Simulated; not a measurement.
# Ab initio melt-quench of Bi7.4O65.4Te27.2 (162 atoms), part 2 of 3

Wanted: the structure of Bi7.4O65.4Te27.2 (162 atoms) in the melt and after a fast quench.

Kohn-Sham DFT, PBE+D3(BJ), PAW (set soft_2, large core), plane waves.

The cell: 12 Bi, 106 O and 44 Te. Sampling is at Γ alone, for a cell whose shortest periodic width is 14 Å. Spin–orbit coupling is left out.

So far, density (g/cm³): step 5 (distances and neighbours late in the run) 6.03.

## 7. Held at 300 K

A hold at room temperature samples the structure of the quenched cell.

input.yaml reads:

```yaml
crystal:
  lattice:
    - [13.9311, 0.0, 0.0]
    - [0.0, 13.9311, 0.0]
    - [0.0, 0.0, 13.9311]
  atoms:
    - { symbol: Bi, position: [0.40919, 0.14294, 0.70162] }
    - { symbol: Bi, position: [0.37215, 0.64346, 0.45913] }
    - { symbol: Bi, position: [0.09073, 0.95643, 0.13109] }
    - { symbol: Bi, position: [0.96963, 0.81788, 0.41214] }
    - { symbol: Bi, position: [0.96592, 0.3418, 0.83951] }
    - { symbol: Bi, position: [0.75013, 0.63055, 0.92596] }
    - { symbol: Bi, position: [0.78773, 0.12963, 0.80862] }
    - { symbol: Bi, position: [0.34774, 0.05961, 0.08241] }
    - { symbol: Bi, position: [0.17694, 0.06611, 0.55364] }
    - { symbol: Bi, position: [0.44702, 0.6587, 0.05378] }
    - { symbol: Bi, position: [0.62699, 0.52873, 0.42481] }
    - { symbol: Bi, position: [0.88803, 0.5669, 0.33353] }
    - { symbol: O, position: [0.22606, 0.92013, 0.0667] }
    - { symbol: O, position: [0.43355, 0.62506, 0.85691] }
    - { symbol: O, position: [0.05583, 0.10212, 0.66551] }
    - { symbol: O, position: [0.77819, 0.48913, 0.04429] }
    - { symbol: O, position: [0.88929, 0.36259, 0.98936] }
    - { symbol: O, position: [0.52307, 0.81422, 0.89794] }
    - { symbol: O, position: [0.50306, 0.2694, 0.3646] }
    - { symbol: O, position: [0.11549, 0.77299, 0.43247] }
    - { symbol: O, position: [0.22392, 0.57888, 0.45993] }
    - { symbol: O, position: [0.96459, 0.32599, 0.36467] }
    - { symbol: O, position: [0.17451, 0.98706, 0.71989] }
    - { symbol: O, position: [0.08878, 0.80437, 0.19478] }
    - { symbol: O, position: [0.37429, 0.56159, 0.14721] }
    - { symbol: O, position: [0.14664, 0.11016, 0.0828] }
    - { symbol: O, position: [0.35395, 0.30916, 0.68817] }
    - { symbol: O, position: [0.28936, 0.68968, 0.71878] }
    - { symbol: O, position: [0.84007, 0.60526, 0.17464] }
    - { symbol: O, position: [0.28745, 0.88503, 0.36111] }
    - { symbol: O, position: [0.97392, 0.9683, 0.77464] }
    - { symbol: O, position: [0.50325, 0.34845, 0.98707] }
    [... 124 atom lines left out ...]
    - { symbol: Te, position: [0.50247, 0.46676, 0.90947] }
    - { symbol: Te, position: [0.39616, 0.34363, 0.07685] }
    - { symbol: Te, position: [0.8612, 0.92862, 0.65688] }
    - { symbol: Te, position: [0.75384, 0.35056, 0.99454] }
    - { symbol: Te, position: [0.71557, 0.98626, 0.44711] }
    - { symbol: Te, position: [0.87299, 0.3076, 0.224] }
kpoints:
  mp_grid: { grid: [1, 1, 1] }
hamiltonian:
  xc: pbe
  pseudopotentials: { kind: paw, core: large }
  dispersion: d3bj
scf:
  occupations: { method: fermi_dirac, width: 0.05 }
output:
  forces: true
md:
  timestep: 2
  n_steps: 800
  ensemble: nvt_nose_hoover
  temperature: 300
  initial_velocities: maxwell_boltzmann
  seed: 5625
```

The run is started by

```bash
dft run input.yaml --threads 32 --pin off --max-ram 92160MiB --backend cuda --events-out ev --progress --plain --runs-dir out --max-vram 78GiB
```

Elapsed: 6.9 min, on 1 × NVIDIA GB200 with 32 threads of Arm Neoverse V2, shared host; peak memory 1.5 GiB; 33 min of CPU time.

That memory is the host's.

Rows from the run:

```csv
time (fs),T (K),potential (meV/atom),conserved (meV/atom)
0.0,300,0.0,0.00
108.0,328,-7.5,-0.02
216.0,318,-12.7,-0.02
324.0,292,-14.8,-0.03
432.0,315,-20.7,-0.04
532.0,306,-22.4,-0.06
630.0,314,-24.6,-0.07
738.0,334,-30.6,-0.08
864.0,264,-27.1,-0.07
972.0,250,-22.1,-0.06
1066.0,314,-25.7,-0.07
1170.0,322,-24.5,-0.05
1278.0,334,-27.1,-0.07
1386.0,306,-28.4,-0.07
1494.0,277,-28.2,-0.07
1600.0,292,-28.8,-0.06
```

Mean square displacement from the first frame to the last: Bi 0.54 Å², O 0.61 Å², Te 0.27 Å².

Table of mean square displacement by time lag:

```csv
time lag (fs),Bi (Å²),O (Å²),Te (Å²)
2,1.7e-5,1.8e-4,2.6e-5
34,0.00468,0.0326,0.00664
68,0.0170,0.0709,0.0218
100,0.0328,0.0925,0.0383
168,0.0687,0.133,0.0696
200,0.0840,0.151,0.0817
234,0.0987,0.167,0.0931
268,0.112,0.182,0.104
300,0.123,0.196,0.112
334,0.133,0.209,0.121
366,0.141,0.221,0.127
434,0.155,0.250,0.138
466,0.160,0.261,0.143
500,0.165,0.271,0.147
534,0.171,0.283,0.152
566,0.176,0.296,0.156
600,0.182,0.308,0.160
632,0.189,0.318,0.163
700,0.207,0.341,0.168
732,0.217,0.354,0.171
766,0.228,0.368,0.174
800,0.238,0.383,0.177
```

The vibrational density of states has structure finer than the step of the table below, so its rows give means over 50 cm⁻¹, whole bins alone (the curve runs from 0 to 1496 cm⁻¹). Peaks (cm⁻¹: height): Bi 52.0: 0.814; O 182.1: 1.45, 273.2: 1.65, 663.5: 0.878; Te 78.1: 1.83.

From 641 steps of 2.0 fs, resolution about 26 cm-1. Vibrational density of states against wavenumber; means over each step; values in 1e-3 per cm⁻¹:

```csv
wavenumber (cm⁻¹),Bi,O,Te
50,0.739,0.654,1.54
100,0.485,0.954,1.60
150,0.208,1.24,1.00
200,0.0646,1.31,0.483
250,0.0255,1.42,0.294
300,0.0133,1.22,0.175
350,0.0105,0.898,0.105
400,0.00613,0.681,0.0566
450,0.00226,0.432,0.0405
500,0.00109,0.388,0.0328
550,0.00138,0.536,0.0474
600,9.6e-4,0.518,0.0490
650,0.00101,0.777,0.0690
700,6.6e-4,0.730,0.0599
750,2.4e-4,0.254,0.0212
800,8.0e-5,0.0583,0.00498
850,3.2e-5,0.0432,0.00101
900,1.8e-5,0.0127,4.4e-4
950,9.4e-6,0.00360,2.6e-4
1000,8.3e-6,0.00232,1.9e-4
1050,5.1e-6,0.00182,1.6e-4
1100,3.3e-6,0.00139,1.4e-4
1150,1.9e-6,0.00124,1.3e-4
1200,1.2e-6,0.00109,1.4e-4
1250,9.1e-7,0.00114,1.5e-4
1300,0,0.00116,1.6e-4
1350,0,8.9e-4,1.2e-4
1400,0,6.2e-4,8.0e-5
1450,0,3.7e-4,4.6e-5
```

Over the second half of 1600 fs the temperature averages 290 K with swings of 20 K r.m.s. The conserved energy stays within 0.12 meV/atom, peak to peak. From first frame to last O has the largest mean square displacement, 0.61 Å² at the end; the farthest move is 2.33 Å. The vibrational density of states (Bi) has its highest peak at 52 cm⁻¹. The run spans 1.60 ps, short against slow rearrangements.

## 8. Structure statistics late in the run

The g(r) is a mean over the second half; what follows it is taken at the last frame.

Density 6.03 g/cm³, 16.69 Å³ an atom.

Mean of 14 frames. Pair distribution functions g(r), in bins of 0.2 Å:

```csv
r (Å),total,O-O,O-Te,O-Bi,Te-Te,Te-Bi,Bi-Bi
1.40,0.04,0.09,0.00,0.00,0.00,0.00,0.00
1.60,0.00,0.00,0.00,0.00,0.00,0.00,0.00
1.80,0.83,0.00,2.34,0.00,0.00,0.00,0.00
2.00,1.87,0.00,5.20,0.20,0.00,0.00,0.00
2.20,0.76,0.00,1.15,3.66,0.00,0.00,0.00
2.40,0.67,0.12,0.70,3.79,0.00,0.00,0.00
2.60,0.95,1.26,0.71,1.69,0.00,0.00,0.00
2.80,1.44,2.67,0.58,0.89,0.00,0.00,0.00
3.00,1.18,2.10,0.58,0.76,0.01,0.02,0.00
3.20,0.86,1.26,0.66,0.45,0.47,0.27,0.00
3.40,0.84,0.91,0.64,0.53,1.74,1.10,0.00
3.60,0.89,0.67,0.71,0.56,2.29,3.24,0.32
3.80,0.88,0.62,0.77,0.57,1.83,3.44,1.53
4.00,0.89,0.61,0.94,0.72,1.37,2.61,3.06
4.20,0.96,0.82,1.04,0.88,1.36,1.16,0.55
4.40,1.04,0.98,1.19,0.87,1.03,1.00,0.33
4.60,1.19,1.10,1.39,1.12,0.96,1.04,1.06
4.80,1.14,1.11,1.19,1.27,1.01,0.92,0.74
5.00,1.11,1.14,1.08,1.47,0.86,0.68,0.56
5.20,1.06,1.13,1.02,1.29,0.81,0.50,0.16
5.40,0.96,1.06,0.95,1.00,0.80,0.45,0.25
5.60,0.97,1.08,0.96,0.89,0.76,0.65,0.79
5.80,0.96,0.95,1.07,0.85,0.73,0.71,0.25
6.00,0.95,0.90,1.06,0.90,0.81,0.86,1.03
6.20,0.92,0.87,0.96,1.00,0.88,0.86,1.03
6.40,0.93,0.89,0.91,1.00,1.15,1.10,0.44
6.60,0.98,0.92,0.95,1.01,1.20,1.23,1.44
6.80,1.01,1.02,0.97,0.94,1.19,1.11,1.20
```

Bonds by pair of elements; cutoffs follow the first minimum of g(r), held within bounds set by covalent radii, and pairs that aren't listed don't count as bonded:

```csv
pair A-B,cutoff (Å),bonds,mean length (Å),spread (Å),shortest (Å),B about A,A about B
O-O,1.49,1,1.47,0,1.47,0.019,0.019
O-Te,2.43,158,2.01,0.139,1.82,1.49,3.59
O-Bi,2.85,70,2.43,0.192,2.11,0.66,5.83
```

The cutoff for O-Bi falls short of the minimum of g(r), so counts run low and odd coordinations can be artefacts.

How many atoms have how many bonded neighbours:

```csv
element,mean,1,2,3,4,5,6,7,8
Bi,5.83,0,0,0,3,1,5,1,2
O,2.17,7,74,25,0,0,0,0,0
Te,3.59,0,0,20,22,2,0,0,0
```

For some of the pairs, g(r) has its first main peak near 2.8 Å (O-O), 1.9 Å (O-Te), 2.4 Å (O-Bi), 3.6 Å (Te-Te), 3.8 Å (Te-Bi) and 4.0 Å (Bi-Bi). 1 O–O bond of about 1.47 Å is present, a peroxide length; random starts, short melts and fast quenches favour such defects.

## 9. Cell and atoms relaxed

The cell is relaxed with the atoms, since the starting lattice needn't suit this functional.

input.yaml reads:

```yaml
crystal:
  lattice:
    - [13.9311, 0.0, 0.0]
    - [0.0, 13.9311, 0.0]
    - [0.0, 0.0, 13.9311]
  atoms:
    - { symbol: Bi, position: [0.41986, 0.07617, 0.6876] }
    - { symbol: Bi, position: [0.3555, 0.59959, 0.44614] }
    - { symbol: Bi, position: [0.0642, 0.97462, 0.15294] }
    - { symbol: Bi, position: [0.94543, 0.83565, 0.45338] }
    - { symbol: Bi, position: [0.03054, 0.33859, 0.85115] }
    - { symbol: Bi, position: [0.71456, 0.65746, 0.90295] }
    - { symbol: Bi, position: [0.81448, 0.14683, 0.83157] }
    - { symbol: Bi, position: [0.35891, 0.03868, 0.00186] }
    - { symbol: Bi, position: [0.18878, 0.07311, 0.52108] }
    - { symbol: Bi, position: [0.38513, 0.64179, 0.02929] }
    - { symbol: Bi, position: [0.63047, 0.5281, 0.41613] }
    - { symbol: Bi, position: [0.90744, 0.57109, 0.34601] }
    - { symbol: O, position: [0.21434, 0.92554, 0.0951] }
    - { symbol: O, position: [0.4447, 0.47711, 0.78005] }
    - { symbol: O, position: [0.11285, 0.09652, 0.67696] }
    - { symbol: O, position: [0.79565, 0.50914, 0.00233] }
    - { symbol: O, position: [0.93121, 0.36565, 0.99895] }
    - { symbol: O, position: [0.50668, 0.89504, 0.82768] }
    - { symbol: O, position: [0.50371, 0.29136, 0.34608] }
    - { symbol: O, position: [0.08952, 0.78843, 0.45585] }
    - { symbol: O, position: [0.21863, 0.64471, 0.51803] }
    - { symbol: O, position: [0.94352, 0.30494, 0.40428] }
    - { symbol: O, position: [0.20267, 0.95837, 0.79811] }
    - { symbol: O, position: [0.10343, 0.81797, 0.20681] }
    - { symbol: O, position: [0.3345, 0.53563, 0.14938] }
    - { symbol: O, position: [0.13332, 0.13392, 0.09573] }
    - { symbol: O, position: [0.33675, 0.21236, 0.72177] }
    - { symbol: O, position: [0.32009, 0.66545, 0.7359] }
    - { symbol: O, position: [0.83421, 0.60138, 0.16203] }
    - { symbol: O, position: [0.25178, 0.89572, 0.36484] }
    - { symbol: O, position: [0.98695, 0.98129, 0.79306] }
    - { symbol: O, position: [0.49557, 0.27546, 0.9593] }
    [... 124 atom lines left out ...]
    - { symbol: Te, position: [0.52967, 0.46801, 0.88471] }
    - { symbol: Te, position: [0.40539, 0.29819, 0.0511] }
    - { symbol: Te, position: [0.8637, 0.94725, 0.65033] }
    - { symbol: Te, position: [0.79478, 0.34646, 0.99328] }
    - { symbol: Te, position: [0.70947, 0.97336, 0.43858] }
    - { symbol: Te, position: [0.88273, 0.31036, 0.24726] }
kpoints:
  mp_grid: { grid: [1, 1, 1] }
hamiltonian:
  xc: pbe
  pseudopotentials: { kind: paw, core: large }
  dispersion: d3bj
scf:
  occupations: { method: fermi_dirac, width: 0.05 }
output:
  forces: true
relax:
  f_tol: 0.05
  max_steps: 150
  cell: {}
```

Elapsed: 23 s, on 1 × NVIDIA GB200 with 32 threads; peak memory 1.4 GiB.

That memory is the host's.

The program notes that the band table was not solved further than the SCF left it.

Relaxation path:

```csv
step,energy less that of the first step (eV),largest force component (eV/Å),pressure (GPa),volume (Å³)
1,0.0000,2.3555,0.29,2703.69
2,-3.8938,1.2894,-0.45,2710.67
3,-5.0723,0.5142,-0.27,2713.13
4,-5.6067,0.4159,-0.12,2726.91
5,-5.7811,0.2622,0.04,2726.54
6,-5.8117,0.4227,0.07,2718.10
7,-5.9718,0.1262,-0.02,2727.81
8,-6.0002,0.1071,0.00,2727.84
9,-6.0209,0.1402,-0.02,2730.80
10,-6.0344,0.1666,-0.03,2730.95
11,-6.0540,0.0852,0.03,2728.81
12,-6.0543,0.0548,0.00,2730.61
13,-6.0553,0.0585,-0.01,2731.42
14,-6.0584,0.0504,-0.01,2731.40
15,-6.0613,0.0310,0.00,2731.10
16,-6.2391,0.0311,0.08,2731.10
17,-6.2328,0.0370,-0.01,2735.72
18,-6.2299,0.0266,-0.02,2737.97
19*,-6.2554,0.0268,-0.02,2737.97
```

Relaxation steps marked * repeat the geometry before them on a plane-wave basis chosen anew for their cell, so energy and pressure can jump there. The log counts 2 steps on a newly chosen plane-wave basis, not all of them marked here; energy and pressure can jump at such steps.

```csv
cell as run,before,after,change
a (Å),13.931,13.824,-0.8 %
b (Å),13.931,13.936,+0.0 %
c (Å),13.931,14.219,+2.1 %
α (°),90.00,89.61,-0.4 %
β (°),90.00,91.68,+1.9 %
γ (°),90.00,90.23,+0.3 %
volume (Å³/atom),16.69,16.90,+1.3 %
```

The atoms that moved most (Å, as changes of fractional coordinates times the final cell):

```csv
atom,dx,dy,dz,length
O60,-0.314,-0.141,0.240,0.419
Bi7,0.276,0.018,0.300,0.408
O41,0.373,0.074,-0.138,0.404
O46,-0.177,0.113,-0.333,0.394
O26,-0.100,-0.169,-0.327,0.381
Te131,-0.216,0.172,-0.237,0.364
O77,0.340,-0.093,0.088,0.363
O73,0.151,-0.199,0.238,0.345
```

The relaxation changed the energy by -38.6 meV/atom, and atoms moved by 0.22 Å r.m.s., 0.42 Å at most.

## 10. Structure statistics after relaxation

Density 5.95 g/cm³, 16.90 Å³ an atom.

g(r), total and by pair (bins of 0.2 Å):

```csv
r (Å),total,O-O,O-Te,O-Bi,Te-Te,Te-Bi,Bi-Bi
1.40,0.04,0.10,0.00,0.00,0.00,0.00,0.00
1.60,0.00,0.00,0.00,0.00,0.00,0.00,0.00
1.80,0.79,0.00,2.21,0.00,0.00,0.00,0.00
2.00,1.96,0.00,5.50,0.00,0.00,0.00,0.00
2.20,0.66,0.00,0.94,3.37,0.00,0.00,0.00
2.40,0.79,0.00,0.78,5.25,0.00,0.00,0.00
2.60,0.85,1.13,0.79,0.90,0.00,0.00,0.00
2.80,1.66,3.19,0.63,0.76,0.00,0.00,0.00
3.00,1.08,1.91,0.52,0.86,0.00,0.00,0.00
3.20,0.87,1.22,0.70,0.58,0.32,0.40,0.00
3.40,0.70,0.73,0.55,0.37,1.76,0.70,0.00
3.60,0.94,0.78,0.62,0.40,2.77,3.50,0.00
3.80,0.91,0.66,0.83,0.59,1.33,3.97,3.16
4.00,0.91,0.63,0.99,0.80,1.53,2.07,1.90
4.20,0.83,0.67,0.92,0.92,1.22,0.93,0.00
4.40,1.15,1.01,1.34,1.01,1.10,1.38,0.78
4.60,1.17,1.22,1.24,1.01,1.13,0.79,0.69
4.80,1.21,1.14,1.35,1.23,0.88,1.16,0.67
5.00,1.10,1.14,1.00,1.68,0.73,0.92,0.60
5.20,0.93,0.96,1.00,1.07,0.62,0.23,0.00
5.40,1.08,1.19,1.00,1.21,1.09,0.35,0.54
5.60,0.96,1.08,0.96,0.71,0.83,0.53,0.48
5.80,0.94,0.98,1.00,0.79,0.67,0.73,1.33
6.00,0.97,0.90,1.12,1.12,0.66,0.57,0.84
6.20,0.87,0.84,0.80,0.89,1.15,1.29,0.39
6.40,0.96,0.86,1.00,0.96,1.12,1.31,1.85
6.60,1.02,1.00,1.02,0.96,1.24,1.14,0.35
6.80,1.01,1.02,0.98,0.90,1.07,1.21,0.99
```

Bonds by pair of elements; cutoffs follow the first minimum of g(r), held within bounds set by covalent radii, and pairs that aren't listed don't count as bonded:

```csv
pair A-B,cutoff (Å),bonds,mean length (Å),spread (Å),shortest (Å),B about A,A about B
O-O,1.49,1,1.44,0,1.44,0.019,0.019
O-Te,2.27,142,1.97,0.092,1.84,1.34,3.23
O-Bi,2.73,61,2.35,0.132,2.1,0.575,5.08
```

The cutoff for O-Bi falls short of the minimum of g(r), so counts run low and odd coordinations can be artefacts.

How many atoms have how many bonded neighbours:

```csv
element,mean,1,2,3,4,5,6,7
Bi,5.08,0,0,0,4,4,3,1
O,1.93,15,83,8,0,0,0,0
Te,3.23,0,0,34,10,0,0,0
```

Bond angles (no mean is given where the spread exceeds 20°):

```csv
angle,count,mean (°),spread (°)
O-Te-O,162,96.7,19.3
O-Bi-O,130,-,-
Bi-O-Te,59,122,11.8
Te-O-Te,38,122,11.3
Bi-O-Bi,8,111,14.3
```

Bond length by coordination (bonds to H left out):

```csv
element,coordination,atoms,mean bond length (Å)
Bi,4,4,2.28
Bi,5,4,2.33
Bi,6,3,2.41
Bi,7,1,2.45
O,1,15,1.88
O,2,83,2.07
O,3,8,2.24
Te,3,34,1.94
Te,4,10,2.03
```

For some of the pairs, g(r) has its first main peak near 2.9 Å (O-O), 1.9 Å (O-Te), 2.3 Å (O-Bi), 3.6 Å (Te-Te), 3.7 Å (Te-Bi) and 3.8 Å (Bi-Bi). 1 O–O bond of about 1.44 Å is present, a peroxide length; random starts, short melts and fast quenches favour such defects.

[end of part 2 of 3]

[Logs are printed without paths, hosts, clocks, repeated set-up lines and the standing remarks that a program may print on its own settings, such as how far it seeks lower states.]

[Hosts, paths, dates, database ids (printed as entryN), source tags and the programs' standing remarks are cut or masked in the printed files.]
